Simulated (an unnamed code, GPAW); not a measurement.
**Work function of a 11-layer slab of Pt(110) at several levels**

Aim: the work function of both faces of a 11-layer slab of Pt(110), and its spread over functionals and bases.

Method: unnamed-code plane waves; slab in vacuum with a dipole correction, relaxation, in the first sound run; inputs show where later runs differ, in GPAW 26.7.0 and the unnamed code.

This is a report of a sequence of runs, with most program output left out.

## (1) The structure

The cell holds 11 atoms: 11 Pt. Its edges and angles: a = 3.920 Å, b = 2.772 Å, c = 27.859 Å, α = 90.0°, β = 90.0°, γ = 90.0°. Vacuum lies along c.

## (2) Relaxing the atoms

The atoms are relaxed first, since the surface dipole, and with it the work function, follows the positions of the outer layers. The lowest 5 atoms are held at bulk positions and keep their forces.

Contents of input.yaml:

```yaml
crystal:
  lattice:
    - [3.92, 0.0, 0.0]
    - [0.0, 2.7718585823, 0.0]
    - [0.0, 0.0, 27.8592929113]
  atoms:
    - { symbol: Pt, position: [0.0, 0.0, 0.2512626585] }
    - { symbol: Pt, position: [0.5, 0.5, 0.3010101268] }
    - { symbol: Pt, position: [0.0, 0.0, 0.3507575951] }
    - { symbol: Pt, position: [0.5, 0.5, 0.4005050634] }
    - { symbol: Pt, position: [0.0, 0.0, 0.4502525317] }
    - { symbol: Pt, position: [0.5, 0.5, 0.5] }
    - { symbol: Pt, position: [0.0, 0.0, 0.5497474683] }
    - { symbol: Pt, position: [0.5, 0.5, 0.5994949366] }
    - { symbol: Pt, position: [0.0, 0.0, 0.6492424049] }
    - { symbol: Pt, position: [0.5, 0.5, 0.6989898732] }
    - { symbol: Pt, position: [0.0, 0.0, 0.7487373415] }
kpoints:
  mp_grid: { grid: [8, 11, 1] }
hamiltonian:
  xc: pbe
scf:
  occupations: { method: fermi_dirac, width: 0.1 }
efield:
  axis: 3
  dipole_correction: true
  ramp_width: 0.05
relax:
  f_tol: 0.02
  max_steps: 60
  constraints: [{ sites: [0, 1, 2, 3, 4] }]
output:
  write_potential: true
  write_density: true
  volumetric_format: npy
```

The run is started by

```
$ dft run input.yaml --threads 4 --pin off --max-ram 8192MiB --backend cpu --events-out ev --progress --plain --runs-dir out
```

Elapsed: 1.8 min, on 4 threads of AMD EPYC 7R43, shared host; peak memory 1.4 GiB; 7.1 min of CPU time.

Step by step:

```tsv
step	energy less that of the first step (eV)	largest force component (eV/Å)
1	0.0000	1.1063
2	-0.0987	0.2783
3	-0.1240	0.0351
4	-0.1241	0.0031
```

The run keeps the 4 symmetry operations that it works with, so distortions that break them were not tested.

The atoms that moved most (Å):

```tsv
atom	dx	dy	dz	length
Pt10	0.000	0.000	0.302	0.302
Pt9	0.000	0.000	0.171	0.171
Pt11	0.000	0.000	0.162	0.162
Pt8	0.000	0.000	0.141	0.141
Pt7	0.000	0.000	0.098	0.098
Pt6	0.000	0.000	0.060	0.060
```

Numbers from this step:

```yaml
free_energy: -137750.8133 eV
smearing_term_ts: 0.6497 eV
symmetry_operations: 4
upper_work_function: 5.354 eV
lower_work_function: 5.322 eV
dipole_along_the_normal: -0.001923 e·Å
dipole_field: -0.001149 V/Å
vacuum_level_above: 15.71 eV
vacuum_level_below: 15.68 eV
```

The electrostatic potential energy of an electron (with the applied field's), less the Fermi level, planar mean oscillates, so the rows of the table below give means over windows of 1.45 Å about each position, cut where the curve ends. Its maxima inside the range that stand out by 2 % of the span (Å: eV): 7.7: -9.59, 9.1: -10.3, 10.4: -10.2, 11.9: -10.2, 13.2: -8.95, 14.7: -9.31, 16.1: -9.18, 17.6: -9.42, 19.0: -7.44, 20.5: -12.6. Its minima: 7.1: -13.2, 8.4: -14.2, 9.7: -14.3, 11.2: -14.3, 12.5: -14.1, 13.9: -14.0, 15.4: -14.1, 16.8: -14.1, 18.3: -13.9, 19.9: -14.3, 20.9: -13.9.

Table of electrostatic potential energy of an electron (with the applied field's), less the Fermi level, planar mean by z; means over each step:

```tsv
z (Å)	electrostatic potential energy of an electron (with the applied field's), less the Fermi level, planar mean (eV)
0.72	5.33
2.17	5.32
3.62	5.31
5.07	4.93
6.52	-6.00
7.97	-11.9
9.42	-12.3
10.87	-12.3
12.32	-12.0
13.77	-11.6
15.22	-11.7
16.67	-11.7
18.12	-11.5
19.57	-11.6
21.02	-11.0
22.47	3.76
23.92	5.33
25.37	5.35
26.82	5.35
```

The valence density, planar mean oscillates, so the rows of the table below give means over windows of 1.45 Å about each position, cut where the curve ends. Its maxima inside the range that stand out by 2 % of the span (Å: e/Å³): 7.0: 1.46, 8.4: 1.53, 9.7: 1.52, 11.2: 1.53, 12.5: 1.51, 13.9: 1.51, 15.4: 1.51, 16.8: 1.52, 18.3: 1.51, 19.7: 1.53, 21.0: 1.49. Its minima: 7.7: 0.838, 9.1: 0.848, 10.4: 0.833, 11.9: 0.840, 13.2: 0.764, 14.7: 0.785, 16.1: 0.773, 17.6: 0.788, 19.0: 0.660, 20.5: 1.08.

The valence density, planar mean by z; means over each step:

z (Å), valence density, planar mean (e/Å³) and a bar:
```
     2.17       0.00 
     3.62       0.00 
     5.07       0.02 
     6.52       0.81 ####################
     7.97       1.20 ##############################
     9.42       1.19 ##############################
    10.87       1.19 ##############################
    12.32       1.18 ##############################
    13.77       1.15 #############################
    15.22       1.16 #############################
    16.67       1.16 #############################
    18.12       1.15 #############################
    19.57       1.15 #############################
    21.02       1.14 #############################
    22.47       0.08 ##
    23.92       0.00 
    25.37       0.00
```

The relaxation lowered the energy of the cell by 0.124 eV.

## (3) Plane waves, PBE

The work function is the vacuum plateau of the electrostatic potential less the Fermi level; a dipole layer lets the two faces have plateaus of their own.

This step: GPAW, PAW setups; slab in vacuum (GPAW 26.7.0).

Contents of run.py:

```python
import json
import numpy as np
from ase import Atoms
from gpaw import GPAW, PW

slab = Atoms(
    ['Pt', 'Pt', 'Pt', 'Pt', 'Pt', 'Pt', 'Pt', 'Pt', 'Pt', 'Pt', 'Pt'],
    positions=[
        [0.00000, 0.00000, 7.00000],
        [1.96000, 1.38593, 8.38593],
        [0.00000, 0.00000, 9.77186],
        [1.96000, 1.38593, 11.15779],
        [0.00000, 0.00000, 12.54372],
        [1.96000, 1.38593, 13.98957],
        [0.00000, 0.00000, 15.41400],
        [1.96000, 1.38593, 16.84271],
        [0.00000, 0.00000, 18.25834],
        [1.96000, 1.38593, 19.77577],
        [0.00000, 0.00000, 21.02151]],
    cell=[[3.92, 0.0, 0.0], [0.0, 2.77186, 0.0], [0.0, 0.0, 27.85929]],
    pbc=[True, True, False])

slab.calc = GPAW(mode=PW(400), xc='PBE', kpts={'size': (8, 11, 1), 'gamma': True},
                 occupations={'name': 'fermi-dirac', 'width': 0.1}, nbands='160%',
                 convergence={'density': 1e-05}, maxiter=200,
                 poissonsolver={'dipolelayer': 'xy'},
                 symmetry={'tolerance': 1e-3}, txt='slab.txt')
result = {}
energy = slab.get_potential_energy()
fermi = slab.calc.get_fermi_level()
v = slab.calc.get_electrostatic_potential().mean((0, 1)) - fermi
n = slab.calc.get_pseudo_density().mean((0, 1))
L = slab.cell[2, 2]
z = np.arange(len(v)) * L / len(v)
low, high = slab.positions[:, 2].min(), slab.positions[:, 2].max()
below, above = np.interp([low - 4.8, high + 4.8], z, v)
slopes = [np.interp(x, z, np.gradient(v, z)) for x in (low - 4.8, high + 4.8)]
eps = np.array([[slab.calc.get_eigenvalues(k, s) for k in range(len(slab.calc.get_ibz_k_points()))]
                for s in range(slab.calc.get_number_of_spins())]) - fermi
top, bottom = eps[eps < 0].max(), eps[eps > 0].min()
dipole = slab.get_dipole_moment()[2]
print(f'energy {energy:.4f} eV, Fermi level {fermi:.4f} eV, dipole {dipole:.5f} e A')
print(f'potential 4.8 A off the faces, from the Fermi level: lower {below:.4f} eV, upper {above:.4f} eV')
print(f'slope of the potential there: lower {slopes[0]:.5f}, upper {slopes[1]:.5f} eV/A')
print(f'nearest levels on the mesh: {top:.4f} and {bottom:.4f} eV')
print('magnetic moment', round(slab.get_magnetic_moment(), 3))
result.update(energy=energy, fermi=fermi, dipole=dipole, below=below, above=above, slopes=slopes, edges=[top, bottom],
              z=z.tolist(), v=v.tolist(), n=n.tolist(), positions=slab.positions.tolist(),
              forces=slab.get_forces(apply_constraint=False).tolist(), moments=slab.get_magnetic_moments().tolist())
json.dump(result, open('result.json', 'w'))
```

The run is started by

```
$ OMP_NUM_THREADS=1 OPENBLAS_NUM_THREADS=1 python run.py
```

This step gave:

- dipole along the normal: -0.001766 e·Å
- levels nearest the Fermi level on the mesh: -0.007256, 0.002977 eV from the Fermi level
- upper work function: 5.324 eV
- lower work function: 5.294 eV

The electrostatic potential energy of an electron (without an applied field's), less the Fermi level, planar mean oscillates, so the rows of the table below give means over windows of 1.44 Å about each position, cut where the curve ends. Its maxima inside the range that stand out by 2 % of the span (Å: eV): 7.6: -7.85, 9.1: -8.35, 10.4: -8.44, 11.9: -8.32, 13.3: -7.29, 14.7: -7.65, 16.1: -7.52, 17.5: -7.70, 19.0: -6.10, 20.4: -10.5. Its minima: 7.0: -14.9, 8.4: -15.9, 9.8: -16.0, 11.1: -16.0, 12.6: -15.8, 14.0: -15.7, 15.4: -15.7, 16.8: -15.8, 18.3: -15.6, 19.8: -16.1, 20.9: -15.4.

Table of electrostatic potential energy of an electron (without an applied field's), less the Fermi level, planar mean by z; means over each step:

z (Å), electrostatic potential energy of an electron (without an applied field's), less the Fermi level, planar mean (eV) and a bar from the least value:
```
     0.72        5.3 ##############################
     2.16        5.3 ##############################
     3.60        5.3 ##############################
     5.04        4.9 #############################
     6.48       -5.6 ###########
     7.92      -11.8 #
     9.36      -12.2 
    10.80      -12.2 
    12.24      -12.0 
    13.68      -11.4 #
    15.12      -11.6 #
    16.56      -11.6 #
    18.00      -11.5 #
    19.44      -11.1 ##
    20.88      -11.7 #
    22.32        3.0 ##########################
    23.76        5.3 ##############################
    25.20        5.3 ##############################
    26.64        5.3 ##############################
```

The pseudo valence density, planar mean oscillates, so the rows of the table below give means over windows of 1 Å about each position, cut where the curve ends. Its maxima inside the range that stand out by 2 % of the span (Å: e/Å³): 7.0: 1.52, 8.5: 1.53, 9.7: 1.54, 11.1: 1.57, 12.6: 1.55, 14.0: 1.55, 15.5: 1.53, 16.9: 1.52, 18.2: 1.49, 19.8: 1.57, 21.0: 1.53. Its minima: 7.6: 0.657, 9.1: 0.641, 10.5: 0.652, 11.8: 0.664, 13.2: 0.600, 14.7: 0.614, 16.1: 0.608, 17.5: 0.615, 19.0: 0.540, 20.4: 0.791.

Table of pseudo valence density, planar mean by z; means over each step:

z (Å), pseudo valence density, planar mean (e/Å³) and a bar:
```
        3       0.00 
        4       0.00 
        5       0.01 
        6       0.20 #####
        7       1.12 #############################
        8       1.04 ##########################
        9       0.93 #######################
       10       1.14 #############################
       11       1.16 ##############################
       12       0.96 ########################
       13       0.96 ########################
       14       1.17 ##############################
       15       1.00 #########################
       16       0.89 #######################
       17       1.15 #############################
       18       1.10 ############################
       19       0.79 ####################
       20       1.18 ##############################
       21       1.16 ##############################
       22       0.21 #####
       23       0.01 
       24       0.00 
       25       0.00
```

Force by atom:

```tsv
atom	x (eV/Å)	y (eV/Å)	z (eV/Å)	size
Pt1	0.00	0.00	0.39	0.39
Pt2	0.00	0.00	-1.08	1.08
Pt3	0.00	0.00	-0.07	0.07
Pt4	0.00	0.00	0.33	0.33
Pt5	0.00	0.00	0.45	0.45
Pt6	0.00	0.00	0.00	0.00
Pt7	0.00	0.00	0.00	0.00
Pt8	0.00	0.00	0.00	0.00
Pt9	0.00	0.00	0.01	0.01
Pt10	0.00	0.00	-0.03	0.03
Pt11	0.00	0.00	0.00	0.00
```

The potential is flat to 2.8e-4 eV/Å where it is read, so the vacuum is wide enough. The geometry is the other program's minimum; here the largest force on a free atom is 0.027 eV/Å.

## (4) Self-consistent run: xc = "RPBE"

The same geometry under RPBE, to see how far the functional moves the levels against the vacuum.

run.py: that of step 3 with these lines changed.

```diff
@@ -22,3 +22,3 @@
 
-slab.calc = GPAW(mode=PW(400), xc='PBE', kpts={'size': (8, 11, 1), 'gamma': True},
+slab.calc = GPAW(mode=PW(400), xc='RPBE', kpts={'size': (8, 11, 1), 'gamma': True},
                  occupations={'name': 'fermi-dirac', 'width': 0.1}, nbands='160%',
```

This step gave:

* dipole along the normal: -0.001900 e·Å
* levels nearest the Fermi level on the mesh: -0.006604, 0.002355 eV from the Fermi level
* upper work function: 5.165 eV
* lower work function: 5.132 eV

The electrostatic potential energy of an electron (without an applied field's), less the Fermi level, planar mean oscillates, so the rows of the table below give means over windows of 1.44 Å about each position, cut where the curve ends. Its maxima inside the range that stand out by 2 % of the span (Å: eV): 7.6: -7.93, 9.1: -8.43, 10.4: -8.53, 11.9: -8.41, 13.3: -7.37, 14.7: -7.74, 16.1: -7.60, 17.5: -7.78, 19.0: -6.19, 20.4: -10.6. Its minima: 7.0: -15.0, 8.4: -16.0, 9.8: -16.1, 11.1: -16.1, 12.6: -15.8, 14.0: -15.7, 15.4: -15.8, 16.8: -15.8, 18.3: -15.7, 19.8: -16.2, 20.9: -15.5.

The electrostatic potential energy of an electron (without an applied field's), less the Fermi level, planar mean by z; means over each step:

z (Å), electrostatic potential energy of an electron (without an applied field's), less the Fermi level, planar mean (eV) and a bar from the least value:
```
     0.72        5.1 ##############################
     2.16        5.1 ##############################
     3.60        5.1 ##############################
     5.04        4.8 #############################
     6.48       -5.7 ###########
     7.92      -11.9 #
     9.36      -12.3 
    10.80      -12.2 
    12.24      -12.0 
    13.68      -11.5 #
    15.12      -11.7 #
    16.56      -11.6 #
    18.00      -11.6 #
    19.44      -11.2 ##
    20.88      -11.8 #
    22.32        2.9 ##########################
    23.76        5.1 ##############################
    25.20        5.2 ##############################
    26.64        5.2 ##############################
```

The pseudo valence density, planar mean oscillates, so the rows of the table below give means over windows of 1 Å about each position, cut where the curve ends. Its maxima inside the range that stand out by 2 % of the span (Å: e/Å³): 7.0: 1.52, 8.5: 1.53, 9.7: 1.54, 11.1: 1.57, 12.6: 1.55, 14.0: 1.55, 15.5: 1.54, 16.9: 1.52, 18.2: 1.49, 19.8: 1.57, 21.0: 1.53. Its minima: 7.6: 0.656, 9.1: 0.640, 10.5: 0.652, 11.8: 0.664, 13.2: 0.599, 14.7: 0.613, 16.1: 0.607, 17.5: 0.614, 19.0: 0.539, 20.4: 0.790.

Pseudo valence density, planar mean against z; means over each step:

```tsv
z (Å)	pseudo valence density, planar mean (e/Å³)
3	4.9e-5
4	6.8e-4
5	0.0104
6	0.199
7	1.12
8	1.04
9	0.925
10	1.14
11	1.16
12	0.956
13	0.963
14	1.17
15	1.00
16	0.894
17	1.15
18	1.10
19	0.787
20	1.18
21	1.17
22	0.210
23	0.0108
24	7.2e-4
25	5.3e-5
```

Force by atom:

```tsv
atom	x (eV/Å)	y (eV/Å)	z (eV/Å)	size
Pt1	0.00	0.00	0.11	0.11
Pt2	0.00	0.00	-1.13	1.13
Pt3	0.00	0.00	-0.07	0.07
Pt4	0.00	0.00	0.34	0.34
Pt5	0.00	0.00	0.47	0.47
Pt6	0.00	0.00	0.00	0.00
Pt7	0.00	0.00	0.00	0.00
Pt8	0.00	0.00	0.00	0.00
Pt9	0.00	0.00	0.01	0.01
Pt10	0.00	0.00	-0.02	0.02
Pt11	0.00	0.00	0.29	0.29
```

The upper face's work function is 5.165 eV, against 5.324 eV in the first plane-wave PBE run at this geometry.

## (5) Self-consistent run: xc = "vdW-DF2"

The same geometry under vdW-DF2, to see how far the functional moves the levels against the vacuum (the van der Waals functionals take revPBE setups).

run.py: that of step 4 with these lines changed.

```diff
@@ -22,3 +22,3 @@
 
-slab.calc = GPAW(mode=PW(400), xc='RPBE', kpts={'size': (8, 11, 1), 'gamma': True},
+slab.calc = GPAW(mode=PW(400), xc='vdW-DF2', kpts={'size': (8, 11, 1), 'gamma': True},
                  occupations={'name': 'fermi-dirac', 'width': 0.1}, nbands='160%',
```

This step gave:

* dipole along the normal: -0.001265 e·Å
* levels nearest the Fermi level on the mesh: -0.007451, 0.002659 eV from the Fermi level
* upper work function: 5.674 eV
* lower work function: 5.652 eV

The upper face's work function is 5.674 eV, against 5.324 eV in the first plane-wave PBE run at this geometry.

## (6) Self-consistent run: xc = "LDA"

The same geometry under LDA, to see how far the functional moves the levels against the vacuum.

run.py: that of step 5 with these lines changed.

```diff
@@ -22,3 +22,3 @@
 
-slab.calc = GPAW(mode=PW(400), xc='vdW-DF2', kpts={'size': (8, 11, 1), 'gamma': True},
+slab.calc = GPAW(mode=PW(400), xc='LDA', kpts={'size': (8, 11, 1), 'gamma': True},
                  occupations={'name': 'fermi-dirac', 'width': 0.1}, nbands='160%',
```

Numbers from this step:

| Item | Value |
| --- | --- |
| dipole along the normal | -0.001748 e·Å |
| levels nearest the Fermi level on the mesh | -0.007086, 0.005125 eV from the Fermi level |
| upper work function | 5.701 eV |
| lower work function | 5.671 eV |

The upper face's work function is 5.701 eV, against 5.324 eV in the first plane-wave PBE run at this geometry.

## (7) Self-consistent run: xc = "revPBE"

The same geometry under revPBE, to see how far the functional moves the levels against the vacuum.

run.py: that of step 6 with these lines changed.

```diff
@@ -22,3 +22,3 @@
 
-slab.calc = GPAW(mode=PW(400), xc='LDA', kpts={'size': (8, 11, 1), 'gamma': True},
+slab.calc = GPAW(mode=PW(400), xc='revPBE', kpts={'size': (8, 11, 1), 'gamma': True},
                  occupations={'name': 'fermi-dirac', 'width': 0.1}, nbands='160%',
```

This step gave:

```
dipole along the normal                    : -0.001950 e·Å
levels nearest the Fermi level on the mesh : -0.007815, 0.002704 eV from the Fermi level
upper work function                        : 5.181 eV
lower work function                        : 5.148 eV
```

The upper face's work function is 5.181 eV, against 5.324 eV in the first plane-wave PBE run at this geometry.

## (8) OptPBE vdW: xc = "optPBE-vdW"

The same geometry under optPBE-vdW, to see how far the functional moves the levels against the vacuum (the van der Waals functionals take revPBE setups).

run.py: that of step 7 with these lines changed.

```diff
@@ -22,3 +22,3 @@
 
-slab.calc = GPAW(mode=PW(400), xc='revPBE', kpts={'size': (8, 11, 1), 'gamma': True},
+slab.calc = GPAW(mode=PW(400), xc='optPBE-vdW', kpts={'size': (8, 11, 1), 'gamma': True},
                  occupations={'name': 'fermi-dirac', 'width': 0.1}, nbands='160%',
```

This step gave:

```yaml
dipole_along_the_normal: -0.001775 e·Å
levels_nearest_the_fermi_level_on_the_mesh: -0.003553, 0.006215 eV from the Fermi level
upper_work_function: 5.510 eV
lower_work_function: 5.480 eV
```

The electrostatic potential energy of an electron (without an applied field's), less the Fermi level, planar mean oscillates, so the rows of the table below give means over windows of 1.44 Å about each position, cut where the curve ends. Its maxima inside the range that stand out by 2 % of the span (Å: eV): 7.6: -7.83, 9.1: -8.32, 10.4: -8.41, 11.9: -8.29, 13.3: -7.26, 14.7: -7.62, 16.1: -7.48, 17.5: -7.66, 19.0: -6.09, 20.4: -10.5. Its minima: 7.0: -14.8, 8.4: -15.8, 9.8: -16.0, 11.1: -16.0, 12.6: -15.7, 14.0: -15.6, 15.4: -15.7, 16.8: -15.7, 18.3: -15.6, 19.8: -16.0, 20.9: -15.4.

The electrostatic potential energy of an electron (without an applied field's), less the Fermi level, planar mean by z; means over each step:

```tsv
z (Å)	electrostatic potential energy of an electron (without an applied field's), less the Fermi level, planar mean (eV)
0.72	5.48
2.16	5.48
3.60	5.47
5.04	5.08
6.48	-5.54
7.92	-11.8
9.36	-12.1
10.80	-12.1
12.24	-11.9
13.68	-11.4
15.12	-11.5
16.56	-11.5
18.00	-11.5
19.44	-11.1
20.88	-11.7
22.32	3.12
23.76	5.46
25.20	5.51
26.64	5.51
```

The upper face's work function is 5.510 eV, against 5.324 eV in the first plane-wave PBE run at this geometry.

## (9) Result by level

The runs compared:

```tsv
no.	run	upper work function (eV)	lower work function (eV)
1	pw	5.324	5.294
2	RPBE	5.165	5.132
3	vdW DF2	5.674	5.652
4	LDA	5.701	5.671
5	revPBE	5.181	5.148
6	optPBE vdW	5.510	5.480
```

## (10) Real-space grid

A real-space grid is a second complete basis, so it checks the plane-wave result.

run.py: that of step 8 with these lines changed.

```diff
@@ -3,3 +3,3 @@
 from ase import Atoms
-from gpaw import GPAW, PW
+from gpaw import GPAW
 
@@ -22,3 +22,3 @@
 
-slab.calc = GPAW(mode=PW(400), xc='optPBE-vdW', kpts={'size': (8, 11, 1), 'gamma': True},
+slab.calc = GPAW(mode='fd', h=0.18, xc='PBE', kpts={'size': (8, 11, 1), 'gamma': True},
                  occupations={'name': 'fermi-dirac', 'width': 0.1}, nbands='160%',
```

The run was cut off at its time limit.

(Part 1 of 2 ends here.)

[Logs are printed without paths, hosts, clocks, repeated set-up lines and the standing remarks that a program may print on its own settings, such as how far it seeks lower states.]

[Hosts, paths, dates, database ids (printed as entryN), source tags and the programs' standing remarks are cut or masked in the printed files.]
